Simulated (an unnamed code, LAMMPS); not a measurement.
# Liquid Na2CO3 at 1100 K (174 atoms): from LDA to hybrid functionals, part 4 of 4

Aim: see how levels and forces of liquid Na2CO3 at 1100 K (174 atoms) change from semilocal to hybrid functionals, and at what cost.

unnamed code; Kohn-Sham DFT, PBE, PAW (set soft_2), plane waves.

The cell: 29 C, 87 O and 58 Na. The network of bonds at the start is that of the classical potential that made the cell. Only the Γ point is sampled, in a cell whose shortest periodic width is 14 Å.

So far. Step 9 (Functional PBEsol): Forces differ from the reference by 117 meV/Å r.m.s., 4.9 % of their size; the pressure by -1.7 GPa and the gap by +0.011 eV. Step 10 (Functional B3LYP): Forces differ from the reference by 319 meV/Å r.m.s., 13 % of their size; the pressure by -2.1 GPa and the gap by +1.9 eV. It took 2.1 min and 21 cycles; the reference's time can't be set against it, since the two runs asked for unlike analyses.

## 12. The reference in detail

The comparisons rest on this run, so its electronic structure is set out here.

Neighbours are counted within 3.09 Å (O-Na), 1.73 Å (O-C).

Length of the force by element and coordination:

```
element  coordination  atoms  mean length of the force (eV/Å)  spread   least   most
      C           all     29                             4.48    1.70    2.03   9.20
     Na           all     58                            0.671   0.305  0.0657   1.44
     Na             2      1                            0.451       0   0.451  0.451
     Na             3      2                            0.514   0.136   0.378  0.649
     Na             4      7                            0.730   0.294   0.297   1.22
     Na             5     21                            0.702   0.339   0.175   1.44
     Na             6     19                            0.607   0.286  0.0657   1.14
     Na             7      7                            0.751   0.266   0.256   1.17
     Na             8      1                            0.803       0   0.803  0.803
      O           all     87                             4.34    2.61   0.618   12.9
      O             3      7                             4.27    2.02    1.68   8.04
      O             4     35                             4.40    2.58   0.961   12.9
      O             5     32                             4.12    2.61   0.618   10.5
      O             6     13                             4.73    2.90    1.61   11.5
```

Löwdin charges by element and coordination (they lack the spilled electrons, 0.046 e an atom on average):

```
element  coordination  atoms  mean charge (e)  spread   least    most
      C           all     29            0.650  0.0233   0.612   0.714
     Na           all     58            0.788  0.0158   0.763   0.831
     Na             2      1            0.819       0   0.819   0.819
     Na             3      2            0.803    0.01   0.793   0.814
     Na             4      7            0.795  0.0146   0.781   0.829
     Na             5     21            0.785  0.0123   0.771   0.820
     Na             6     19            0.782  0.0116   0.765   0.816
     Na             7      7            0.793  0.0232   0.763   0.831
     Na             8      1            0.805       0   0.805   0.805
      O           all     87           -0.649  0.0365  -0.728  -0.578
      O             3      7           -0.660  0.0325  -0.711  -0.599
      O             4     35           -0.640  0.0398  -0.728  -0.578
      O             5     32           -0.653  0.0336  -0.726  -0.593
      O             6     13           -0.659  0.0296  -0.698  -0.618
```

Density of states as counts of states in windows of 1 eV (from the Fermi level), total and the larger projections:

```csv
from (eV),to (eV),total,O p,Na s,C p,O s
-18,-10,0.0,0.0,0.0,0.0,0.0
-10,-9,9.6,5.4,0.5,0.1,2.6
-9,-8,51.3,28.9,1.8,3.5,12.5
-8,-7,99.4,62.9,1.5,21.1,11.9
-7,-6,71.4,46.1,0.8,14.5,8.8
-6,-5,0.3,0.2,0.0,0.0,0.0
-5,-4,7.5,6.9,0.4,0.0,0.0
-4,-3,104.7,99.2,3.3,0.3,0.4
-3,-2,110.9,107.2,1.4,0.3,0.2
-2,-1,42.8,41.9,0.3,0.1,0.1
-1,0,22.6,22.2,0.1,0.0,0.0
0,1,3.0,1.7,1.0,0.1,0.1
1,2,5.4,0.9,2.9,0.6,0.4
2,3,20.7,2.4,13.0,1.6,1.5
3,4,29.2,5.1,13.6,5.0,1.2
4,5,55.2,13.1,16.6,13.6,1.2
```

The curve was stored every 0.100 eV, coarse against its broadening of 0.08 eV, so these counts are rough.

With fixed occupations the program's Fermi level is the highest filled level.

Between -26 and -18 eV lie 522 more states.

The stored curve holds about 1044 of the 1160 electrons; the rest, give or take the few that broadening carries across the Fermi level, lie in deeper levels below its range.

The levels nearest the highest filled one (over half full), pooled over k-points and spins:

```csv
level less the highest filled one (eV),occupation
-0.862,2
-0.805,2
-0.792,2
-0.751,2
-0.458,2
0,2
0.923,0
1.45,0
1.87,0
1.96,0
2.18,0
2.31,0
```

Electrostatic potential energy in the ac plane at fractional y = 0.291, with atoms of O and C and Na within 0.2 Å of it. With pseudopotentials it is smooth inside the atoms' cores, unlike the true potential.

Values in eV, 13 rows by 16 columns, each cell a mean:
```
  6   5   6   6   6   6   7   6   6   4 -28  -2   8   7   7   7
  7   5   4 -27  -5   6   7   4   5   8   8   8   7   7   8   8
  2 -15   1  -4   3   4   7   8   8   8   8   7   6   5   5   6
  2  -8   1   4   3   3   6 -16 -10   8   8   8   6   3   3   4
  5   4   3  -1   2   5   8  -3  -1   8   8  -4  -8   5   3   4
  5   2   2  -3   2   6   6   4   5  -1  -7 -28 -11   7   4   3
  6 -22  -5   7  -1   5   4  -2   2  -7 -11 -29 -20   7   5   4
  7   5   6   6 -26 -11   5   4   5   7   7   0 -15   6   5   6
  6   4   4   6  -8 -29 -13   6   5   0 -15   1   7   6   3   5
  7   7   7   8   5  -1  -8   6   4  -3 -26  -3   7   7   5   6
  6   4   3   8   7   6   6   5   5   5   5   7   8   6   6   7
  5  -6 -34  -1   3   1   5   7   0  -8  -6   7   4 -21  -9   6
  6   5   4   6   4   4   7   3 -25 -22 -26   4   4 -12  -3   6
```
Columns run along a (13.7 Å; values clipped at the 3rd and 97th percentile), rows up along c (13.7 Å). Atoms in or near the plane, at fractional coordinates: O at (0.22, 0.86), C at (0.71, 0.53), O at (0.76, 0.45), C at (0.62, 0.06), O at (0.66, 0.97), O at (0.49, 0.70), O at (0.29, 0.43), O at (0.15, 0.11), Na at (0.85, 0.08), Na at (0.65, 0.29).

Valence density in the ac plane at fractional y = 0.291, with atoms of O and C and Na within 0.2 Å of it. It is the smooth field of the valence electrons, not physical close to the nuclei.

Values in units of 1e0 e/Å³, 13 rows by 16 columns, each cell a mean:
```
0.0 0.0 0.1 0.2 0.1 0.0 0.0 0.1 0.2 0.5 4.0 1.1 0.0 0.0 0.0 0.0
0.0 0.0 0.4 3.7 1.0 0.2 0.2 0.1 0.0 0.0 0.2 0.1 0.0 0.0 0.0 0.0
0.2 2.1 0.3 1.1 0.4 0.2 0.2 0.1 0.1 0.0 0.0 0.0 0.0 0.0 0.0 0.0
0.1 1.0 0.1 0.0 0.0 0.1 0.2 2.8 2.0 0.1 0.0 0.0 0.0 0.0 0.0 0.0
0.0 0.0 0.0 0.1 0.0 0.0 0.1 1.3 0.9 0.1 0.1 1.3 1.7 0.1 0.0 0.0
0.1 0.4 0.2 0.4 0.1 0.0 0.0 0.1 0.1 1.0 1.0 2.0 1.7 0.1 0.0 0.1
0.2 2.7 1.2 0.1 0.7 0.4 0.0 0.2 0.2 1.4 1.3 1.9 2.9 0.3 0.0 0.0
0.0 0.2 0.1 0.3 3.6 1.7 0.1 0.0 0.0 0.1 0.1 0.9 2.6 0.2 0.0 0.0
0.0 0.0 0.0 0.1 0.6 1.7 1.7 0.2 0.0 0.2 3.2 0.3 0.1 0.0 0.0 0.0
0.0 0.0 0.0 0.0 0.2 0.7 1.5 0.2 0.0 0.4 6.5 0.7 0.1 0.3 0.1 0.0
0.1 0.2 0.5 0.1 0.0 0.0 0.0 0.0 0.0 0.1 0.2 0.1 0.1 0.2 0.1 0.0
0.2 1.0 4.8 0.9 0.1 0.1 0.0 0.2 0.7 0.7 0.8 0.1 0.1 5.2 1.7 0.1
0.2 0.2 0.5 0.1 0.0 0.0 0.0 0.6 3.0 1.5 1.8 0.3 0.1 2.5 0.8 0.1
```
Columns run along a (13.7 Å), rows up along c (13.7 Å). Atoms in or near the plane, at fractional coordinates: O at (0.22, 0.86), C at (0.71, 0.53), O at (0.76, 0.45), C at (0.62, 0.06), O at (0.66, 0.97), O at (0.49, 0.70), O at (0.29, 0.43), O at (0.15, 0.11), Na at (0.85, 0.08), Na at (0.65, 0.29).

Mean Löwdin charges: C +0.65, Na +0.79, O -0.65 e (they miss 0.69 % of the electrons, so they add up to more than the cell's charge). The largest share in the top eV of filled states is O p (99 % of the projected weight), and in the lowest eV of empty states Na s (60 % of the projected weight).

## 13. Structure statistics

Bonds and neighbours are counted at the geometry of the runs.

Density 1.99 g/cm³, 14.77 Å³ an atom.

g(r), total and by pair (bins of 0.2 Å):

```
r (Å)  total   O-O  O-Na    O-C  Na-Na  Na-C   C-C
 1.10   0.34  0.00  0.00   2.06   0.00  0.00  0.00
 1.30   3.33  0.00  0.00  20.00   0.00  0.00  0.00
 1.50   0.00  0.00  0.00   0.00   0.00  0.00  0.00
 1.70   0.00  0.00  0.00   0.00   0.00  0.00  0.00
 1.90   0.02  0.07  0.00   0.00   0.00  0.00  0.00
 2.10   0.99  3.17  0.57   0.00   0.00  0.00  0.00
 2.30   1.36  1.73  2.73   0.00   0.00  0.23  0.00
 2.50   1.09  0.00  3.08   0.00   0.19  0.39  0.00
 2.70   1.02  0.11  2.03   0.00   0.26  2.58  0.00
 2.90   0.94  0.38  1.11   0.14   0.78  3.33  0.00
 3.10   0.80  0.73  0.78   0.25   0.88  1.96  0.00
 3.30   0.91  0.82  0.73   0.26   1.55  2.20  0.22
 3.50   0.91  1.09  0.66   0.52   1.24  1.69  0.19
 3.70   1.10  0.83  1.04   0.97   1.86  1.35  0.71
 3.90   1.03  1.09  0.92   1.20   1.44  0.52  0.95
 4.10   1.07  1.00  1.04   1.55   1.05  0.76  0.58
 4.30   1.01  1.23  0.91   1.19   1.19  0.43  0.80
 4.50   1.00  1.27  0.90   1.26   0.76  0.48  1.44
 4.70   1.00  1.09  0.78   1.55   0.90  0.47  1.85
 4.90   1.05  1.16  0.89   1.32   1.08  0.48  2.44
 5.10   0.98  1.27  0.86   1.25   0.80  0.40  1.31
 5.30   1.06  1.06  1.06   1.02   0.96  0.93  2.27
 5.50   0.96  0.79  0.99   1.16   0.96  0.88  1.29
 5.70   1.07  1.15  1.00   1.04   1.06  1.12  1.26
 5.90   1.06  0.97  1.06   0.99   1.03  1.46  0.84
 6.10   1.02  0.99  1.02   1.03   0.99  1.22  0.72
 6.30   0.97  0.89  1.01   0.88   0.86  1.31  0.74
 6.50   0.99  0.90  1.10   0.84   1.06  1.15  0.63
```

Bonds by pair of elements; cutoffs follow the first minimum of g(r), held within bounds set by covalent radii, and pairs that aren't listed don't count as bonded:

```csv
pair A-B,cutoff (Å),bonds,mean length (Å),spread (Å),shortest (Å),B about A,A about B
O-Na,3.09,312,2.57,0.237,2.10,3.59,5.38
O-C,1.73,87,1.27,0.05,1.16,1,3
```

How many atoms have how many bonded neighbours:

```csv
element,mean,2,3,4,5,6,7,8
C,3,0,29,0,0,0,0,0
Na,5.38,1,2,7,21,19,7,1
O,4.59,0,7,35,32,13,0,0
```

First main peaks of g(r), for some of the pairs, lie near 2.2 Å (O-O), 2.4 Å (O-Na), 1.3 Å (O-C) and 2.8 Å (Na-C). Counting bonds as in the table, all C atoms have 3, 36 % of Na atoms have 5 and 40 % of O atoms have 4 bonded neighbours.

Local excerpt of 18 atoms (numbers count through the whole input) about Na117, which has 7 bonded neighbours where the commonest count for Na is 5; x, y, z are measured from there.

```
 atom      x      y      z  distance (Å)  bonds  Löwdin charge (e)     Fx     Fy  Fz (eV/Å)
Na117   0.00   0.00   0.00          0.00      7               0.79  -0.42   0.13       0.50
 O115  -0.61  -1.67   1.46          2.30      4              -0.62  -4.57  -0.40       0.96
  O47  -2.35   0.00  -0.28          2.37      5              -0.68   0.79   0.76      -0.19
  O78   2.16   0.99  -0.57          2.44      6              -0.64   0.39   0.27       5.40
  O79   0.47   1.69  -1.92          2.60      6              -0.67  -1.05   0.15       1.20
  C77   1.63   1.19  -1.67          2.62      3               0.64  -0.52   0.04      -2.15
 O116   1.09  -0.74   2.28          2.64      6              -0.70   2.21  -0.11       2.09
 C113   0.52  -1.89   1.98          2.78      3               0.64  -0.51   2.78      -4.37
   O6  -0.50   2.53   1.10          2.80      5              -0.62  -0.46  -1.21      -1.78
 O100   0.66  -2.33  -1.78          3.00      5              -0.62   1.41   1.01       2.94
Na173  -0.55  -0.25  -3.11          3.17      4               0.83   0.35   0.56       0.24
Na168  -2.03   2.44  -1.14          3.37      5               0.77   1.05   0.20       0.40
Na131   1.99   1.57   2.37          3.47      5               0.78  -0.19  -0.11      -0.66
 O114   1.08  -2.94   1.55          3.49      5              -0.62   2.60  -1.91       1.34
  O80   2.32   0.81  -2.63          3.60      4              -0.64   1.75  -0.94      -4.43
  C45  -3.57  -0.46  -0.20          3.60      3               0.63   3.73   3.71       1.34
   C5  -1.28   2.64   2.11          3.61      3               0.68  -0.45   3.10      -0.82
Na119   3.09  -1.72   0.96          3.67      5               0.79   0.27   0.19       0.30
```

The column of bonds counts only the pairs O-Na within 3.09 Å, O-C within 1.73 Å; other neighbours, such as metal atoms beside each other in a compound, aren't counted, and periodic images can show an atom twice.

## 14. Outcome

```
free energy per atom                             : -821.2373 eV/atom
pressure                                         : 6.177 GPa
r.m.s. force component                           : 2.368 eV/Å
gap (highest filled to lowest empty level) : 0.9234 eV
wall time of the 8 DFT runs                      : 7.6 min
```

In words: In order of size, the gap is 0.793 eV (LDA), 0.923 eV (PBE), 0.934 eV (PBEsol), 1.37 eV (r2SCAN), 2.48 eV (HSE06), 2.80 eV (B3LYP) and 3.25 eV (PBE0). Among the changes of functional, dispersion, potentials or spin set against this reference that can be judged, functional PBE0 moves the forces most, by 422 meV/Å r.m.s. (18 %). Left aside here: functional HSE06, support functions (425 meV/Å). The gap changes by +1.56 eV with HSE06.

Filled and empty levels are parted by 0.923 eV (at Γ alone); a semilocal functional tends to put such gaps too low. In a disordered cell it changes from sample to sample and from frame to frame. Counting bonds as in the table, all C atoms have 3, 36 % of Na atoms have 5 and 40 % of O atoms have 4 bonded neighbours.

What to keep in mind: The force components of 2.4 eV/Å r.m.s. come partly from thermal motion and partly from the difference between the classical potential and DFT. The pressure of 6.2 GPa is that of one thermal frame, in which the classical model's bond lengths enter as well as the volume, without the kinetic term.

Measured cost of this study's runs, whether or not they are used above (Na2CO3, 174 atoms), on shared hosts:

| program | run | level | k-mesh | cutoff | hardware | wall time |
| --- | --- | --- | --- | --- | --- | --- |
| unnamed code | SCF and DOS | PBE | 1×1×1 | 420 eV | 1 × NVIDIA H100 80GB HBM3 with 6 threads of AMD EPYC 7R13 (Zen 3) | 4.4 s |
| unnamed code | SCF and DOS | HSE06 | 1×1×1 | 420 eV | 1 × NVIDIA H100 80GB HBM3 with 6 threads of AMD EPYC 7R13 (Zen 3) | 2.2 min |
| unnamed code | SCF and DOS | r2SCAN | 1×1×1 | 500 eV | 1 × NVIDIA H100 80GB HBM3 with 6 threads of AMD EPYC 7R13 (Zen 3) | 6.9 s |
| unnamed code | SCF and DOS | LDA | 1×1×1 | 420 eV | 1 × NVIDIA H100 80GB HBM3 with 6 threads of AMD EPYC 7R13 (Zen 3) | 4.8 s |
| unnamed code | SCF and DOS | HSE06, medium-accuracy support functions | 1×1×1 | 464 eV | 1 × NVIDIA H100 80GB HBM3 with 6 threads of AMD EPYC 7R13 (Zen 3) | 31 s |
| unnamed code | SCF and DOS | PBE0 | 1×1×1 | 420 eV | 1 × NVIDIA H100 80GB HBM3 with 6 threads of AMD EPYC 7R13 (Zen 3) | 2.5 min |
| unnamed code | SCF and DOS | PBEsol | 1×1×1 | 420 eV | 1 × NVIDIA H100 80GB HBM3 with 6 threads of AMD EPYC 7R13 (Zen 3) | 5 s |
| unnamed code | SCF and DOS | B3LYP | 1×1×1 | 420 eV | 1 × NVIDIA H100 80GB HBM3 with 6 threads of AMD EPYC 7R13 (Zen 3) | 2.1 min |

[Logs are printed without paths, hosts, clocks, repeated set-up lines and the standing remarks that a program may print on its own settings, such as how far it seeks lower states.]

[Hosts, paths, dates, database ids (printed as entryN), source tags and the programs' standing remarks are cut or masked in the printed files.]
